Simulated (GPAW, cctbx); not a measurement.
# How far are the atoms of Ca2RePbO6 from free atoms?

Aim: compute the bonding part of the density of Ca2RePbO6, find which reflections carry it, and see how it biases an ordinary refinement.

The cell comes from substitution in a known structure type and wasn't matched to any measured phase. All numbers below are calculated.

## 1. Find the equilibrium geometry

The density hangs on the geometry, so cell and atoms are relaxed first, with the symmetry held. The cutoff is set higher than for the density because stress converges slowly with plane waves.

Settings: GPAW 26.7.0, PBE, 900 eV, 4×4×4 k-points, Fermi–Dirac width 0.05 eV, BFGS to 0.03 eV/Å.

```text
cell
1.0
     2.883500000    2.883500000   -4.002000000
    -2.883500000    2.883500000    4.002000000
     2.883500000   -2.883500000    4.002000000
Pb Re Ca O
1 1 2 6
Direct
0.000000000 0.000000000 0.000000000
0.000000000 0.500000000 0.500000000
0.500000000 0.250000000 0.750000000
0.500000000 0.750000000 0.250000000
0.956500000 0.719300000 0.237200000
0.482100000 0.762800000 0.719300000
0.043500000 0.280700000 0.762800000
0.517900000 0.237200000 0.280700000
0.000000000 0.746700000 0.746700000
0.000000000 0.253300000 0.253300000
```

```console
$ OMP_NUM_THREADS=1 mpirun -n 4 gpaw python run.py > gpaw.log
```

```text
BFGS:    0      -66.558100        2.167840
BFGS:    1      -66.778007        1.775386
BFGS:    2      -67.511852        1.838540
BFGS:    3      -67.709582        2.468278
...
BFGS:   19      -70.026772        0.083057
BFGS:   20      -70.027360        0.063723
BFGS:   21      -70.027598        0.022697
cell  5.9387 5.9387 5.9387  88.29 120.99 120.99
volume 145.807 A^3, largest force 0.021 eV/A, largest stress 0.07 GPa
```

After 21 steps the volume has changed by +9.5 % and the energy by -3.469 eV; the largest stress left is 0.07 GPa. It took 24 min on 4 cores of Arm Neoverse V1 (shared host), peak memory 2.1 GiB.

Relaxed structure: I4/m (no. 87), a = 5.8494 Å, b = 5.8494 Å, c = 8.5229 Å, α = 90.00°, β = 90.00°, γ = 90.00°.

| atom | mult. | x | y | z |
| --- | --- | --- | --- | --- |
| Pb1 | 2 | 0 | 0 | 0 |
| Re1 | 2 | 1/2 | 1/2 | 0 |
| Ca1 | 4 | 1/2 | 0 | 1/4 |
| O1 | 8 | 0.3806 | 0.8068 | 0 |
| O2 | 4 | 0 | 0 | 0.2746 |

## 2. Density and charge transfer

X-rays see the whole electron density, so the PAW density is rebuilt with its core regions. Subtracting spherical free atoms from the same code cancels the cores and leaves the deformation density Δρ, the part due to bonding.

Settings: PBE, 550 eV, 5×5×5 k-points, Fermi–Dirac width 0.05 eV; primitive cell of 10 atoms.

```console
$ OMP_NUM_THREADS=1 mpirun -n 4 gpaw python run.py > gpaw.log
```

```text
|iter:   1|       0s |  -78.697688 | +0.21 |       |
|iter:   2|       5s |  -75.463084 | -0.68 | -0.88 |
|iter:   3|       9s |  -68.779489 | -0.17 | -0.95 |
...
|iter:  12|      46s |  -68.815956c| -6.58 | -4.88c|
|iter:  13|      50s |  -68.815956c| -7.10 | -5.16c|
|iter:  14|      53s |  -68.815956c| -7.55c| -5.63c|
```

```text
gpts.py:43: UserWarning: Initial realspace grid (32,32,35) inconsistent with symmetries.
gpts.py:43: UserWarning: Initial realspace grid (32,32,35) inconsistent with symmetries.
gpts.py:43: UserWarning: Initial realspace grid (32,32,35) inconsistent with symmetries.
gpts.py:43: UserWarning: Initial realspace grid (32,32,35) inconsistent with symmetries.
gpts.py:70: UserWarning: Using symmetrized grid: (35,35,35).
gpts.py:70: UserWarning: Using symmetrized grid: (35,35,35).
gpts.py:70: UserWarning: Using symmetrized grid: (35,35,35).
gpts.py:70: UserWarning: Using symmetrized grid: (35,35,35).
grid (70, 70, 70)  electrons 245.000  moved by bonding 2.793 e
deformation density beyond 0.5 A of the nuclei: max 0.298, min -0.214 e/A^3
atom        x       y       z   Voronoi charge  moment
Pb1    0.0000  0.0000  0.0000      0.391       0.00
Re2    0.5000  0.5000  0.0000      0.629       0.00
Ca3    0.7500  0.2500  0.5000      0.311       0.00
Ca4    0.2500  0.7500  0.5000      0.311       0.00
O 5    0.3806  0.8068  0.0000     -0.286       0.00
O 6    0.1932  0.3806  0.0000     -0.286       0.00
O 7    0.6194  0.1932  0.0000     -0.286       0.00
O 8    0.8068  0.6194  0.0000     -0.286       0.00
O 9    0.2746  0.2746  0.5492     -0.250       0.00
O 10   0.7254  0.7254  0.4508     -0.250       0.00
mean inner potential of superposed free atoms 18.487 V
total magnetic moment 0.000 muB
```

Deformation density in a plane through the shortest contact of the Re atom at the origin, in 0.01 e/Å³ (clipped at ±99); x from -1.6 to 3.5 Å, y from 2.4 down to -2.4 Å:

```text
 -2   0   5  11  14  12  13   8   1  -2  -3  -3  -3  -4  -4  -3
 -2   0   7  14   .   .  13   9   2  -2  -3  -3  -4  -4  -4  -3
 -3  -1   4  11   .   .  14   6   0  -2  -3  -3  -3  -3  -4  -4
 -1  -2  -1   7  19  22  11   1  -2  -1   0   0  -1  -2  -4  -4
  6   2  -5  -9 -10 -10 -10  -7   0   5   6   8   5   0  -3  -4
 12  14  -3 -14   0   .  -9 -10  10  17   .  14  10   3  -3  -2
  .  26   0 -17   .   .   . -12  18   .   .   .  15   5  -3   3
 12  14  -3 -14   0   .  -9 -10  10  17   .  14  10   3  -3  -2
  6   2  -5  -9 -10 -10  -9  -7   0   5   6   7   5   0  -3  -4
 -1  -2  -1   7  19  22  11   1  -2  -1   0   0  -1  -2  -4  -4
 -3  -1   4  11   .   .  13   6   0  -2  -3  -3  -3  -3  -4  -4
 -2   0   7  14   .   .  12   9   2  -2  -3  -3  -4  -4  -4  -3
 -2   0   5  11  14  12  13   8   1  -2  -3  -3  -3  -4  -4  -3
```

Atoms in or within 0.15 Å of the plane: Re (0.0, 0.0), O (0.0, 1.9), O (0.0, -1.9), O (1.9, 0.0) Å. Dots mark points within about 0.45 Å of a nucleus; large values next to them are atomic features.

O gains most (-0.27 e) and Re loses most (+0.63 e), in averages over each element's sites; O is the most electronegative element, but the order of the others doesn't follow electronegativity. Such charges fall far short of formal ones, since overlapping free atoms already put density on their neighbours. Along the shortest contact from the Re atom at the map's origin, Re–O at 1.92 Å, Δρ is +0.04 e/Å³ at the midpoint and highest, +0.29, 1.34 Å from Re (points within 0.5 Å of a nucleus left out): little sits at the middle, as in a polar contact, whose build-up shifts to the more electronegative atom. At the midpoints of other shortest contacts it is -0.01 (Pb–O, 2.34 Å), +0.02 (Ca–O, 2.51 Å) and -0.01 (O–O, 2.66 Å) e/Å³. Point values carry grid noise of about 0.01 e/Å³. The run needed 14 iterations, 68 s.

## 3. Structure factors

The Fourier components of Δρ, added to those of the free atoms, give the static X-ray structure factors; the Mott–Bethe relation turns them into the Fourier components V of the potential that fast electrons feel.

```text
static structure factors of the conventional cell: F in electrons, V (Mott-Bethe) in volts
   h  k  l      d  |F| table  |F| free   |F| DFT   change   |V| free  |V| DFT  change %
   0  1  1  4.8228     1.914     1.955     2.265    0.309     0.440    0.327    -25.7
   0  0  2  4.2614   254.050   253.533   254.429    0.896     3.992    3.736     -6.4
   1  1  0  4.1362   237.701   237.272   236.974   -0.298     3.330    3.410      2.4
   1  1  2  2.9680   300.329   300.464   298.227   -2.237     6.467    6.777      4.8
   0  2  0  2.9247   342.995   342.839   343.464    0.626     8.229    8.144     -1.0
   0  1  3  2.5555    13.933    13.952    14.453    0.501     0.219    0.167    -23.5
   1  2  1  2.5008    52.977    52.751    55.485    2.735     1.867    1.598    -14.4
   2  1  1  2.5008     9.157     8.974     9.802    0.828     0.754    0.672    -10.8
   0  2  2  2.4114   171.024   171.089   168.850   -2.239     0.957    1.161     21.4
   0  0  4  2.1307   365.468   364.926   367.118    2.192     8.502    8.346     -1.8
   2  2  0  2.0681   323.379   323.064   323.861    0.797     6.692    6.639     -0.8
   1  2  3  1.9244    56.208    56.176    57.696    1.520     2.026    1.938     -4.4
   2  1  3  1.9244     4.744     4.966     5.166    0.200     0.138    0.149      8.4
   0  3  1  1.9007     3.917     4.147     4.051   -0.096     0.171    0.166     -3.2
```

The largest X-ray change is +2.73 e on 121, 5.2 % of |F|. For electrons V goes as (Z − F)/g², so a change of F counts against Z − F, which is small at low angle and wherever the atoms' terms cancel: |V| of 011 moves by -25.7 % (0.44 to 0.33 V) against +15.8 % in |F|. The last three rows still change by up to 1.52 e; the table stops while the angles are still low. The tabulated Hartree–Fock atoms differ from the free DFT atoms by up to 0.54 e, so the choice of reference atom matters too.

## 4. The functional ladder

The same geometry is run with other functionals, to see whether the bonding signal is larger than the spread between approximations. Free atoms are LDA for LDA and PBE otherwise; meta-GGAs and hybrids keep PBE cores. Any other changed setting is in the row's label.

| run | ΔF 121 (e) | ΔF 022 (e) | ΔF 112 (e) | q(O) (e) | moved (e) | time |
| --- | --- | --- | --- | --- | --- | --- |
| PBE | +2.735 | -2.239 | -2.237 | -0.274 | 2.793 | 68 s |
| LDA | +2.585 | -2.125 | -2.176 | -0.268 | 2.661 | 65 s |
| r2SCAN | +2.905 | -2.303 | -2.434 | -0.298 | 3.023 | 3.2 min |
| PBE width 1.2 (unsound) | +2.328 | -2.062 | -1.699 | -0.209 | 2.517 | 4.3 min |

At the base's settings ΔF(121) spans +2.585 to +2.905 e, a spread of 12 % of the PBE value; over the three listed reflections the spread is at most 12 %, so sign and size hold across the functionals. The run marked unsound (smearing far too wide) misses ΔF(121) by 0.407 e. Times are from shared hosts.

## 5. Refining ordinary atoms against data with bonding

Routine crystallography fits spherical atoms. To see the bias, intensities are simulated from tabulated atoms plus the DFT change ΔF, so that bonding alone can misfit (9520 reflections of the full sphere, merged to the counts below, to 0.4 Å, 0.5 % proportional noise plus counting noise, assumed isotropic U as listed, Δρ smeared by the mean U) and refined with cctbx over different ranges.

```
                    range  data      R1  GooF  U Pb1 (true 0.0044)  U Re1 (true 0.0045)  U Ca1 (true 0.0074)  U O1 (true 0.0095)  largest shift (Å)  Δρ max, min (e/Å³)
                 all data  1240  0.0042  1.01               0.0044               0.0045               0.0074              0.0094             0.0012         0.73, -0.45
 low resolution, d > 0.84   138  0.0031  1.60               0.0044               0.0045               0.0074              0.0093             0.0009         0.22, -0.19
     high order, d < 0.75  1044  0.0047  0.92               0.0044               0.0045               0.0074              0.0094             0.0013         0.57, -0.39
occupancies free, d > 0.7   242  0.0029  1.18               0.0044               0.0045               0.0076              0.0109             0.0016         0.19, -0.21
```

With all data GooF is 1.01, diluted by the many high-angle data; the misfit shows at low resolution; the top residual peak lies 0.48 Å from Re and 1.44 Å from O. No U is off by more than 3 s.u. at low resolution. With Pb1 held at 1 and the scale free, the other occupancies refine to Re1 1.000(0.001), Ca1 1.002(0.002), O1 1.034(0.005) and O2 1.024(0.007), on sites that are all full: they absorb part of the misfit, and only ratios to the fixed site mean anything.

## 6. Answer

Bonding moves 2.79 e in the primitive cell of Ca2RePbO6 and changes the structure factors of the conventional cell in the table above by at most 2.73 e (121, 5.2 %), and among reflections above 2 % of the strongest by up to 9.2 % (211). The shortest bond, Re–O, has Δρ = +0.04 e/Å³ at its midpoint, low for a shared bond; with the charge transfer this is a polar contact. At the base's settings ΔF(121) spans +2.585 to +2.905 e, a spread of 12 % of the PBE value; over the three listed reflections the spread is at most 12 %, so sign and size hold across the functionals. With all data GooF is 1.01, diluted by the many high-angle data. Limits: static density, frozen cores, no spin–orbit coupling.

[Outputs are excerpts: Python notices, other lines and further rows are left out; steps that failed or that the build refused (PBEsol, TPSS) are not shown.]

[Logs are printed without paths, hosts, clocks, repeated set-up lines and the standing remarks that a program may print on its own settings, such as how far it seeks lower states.]
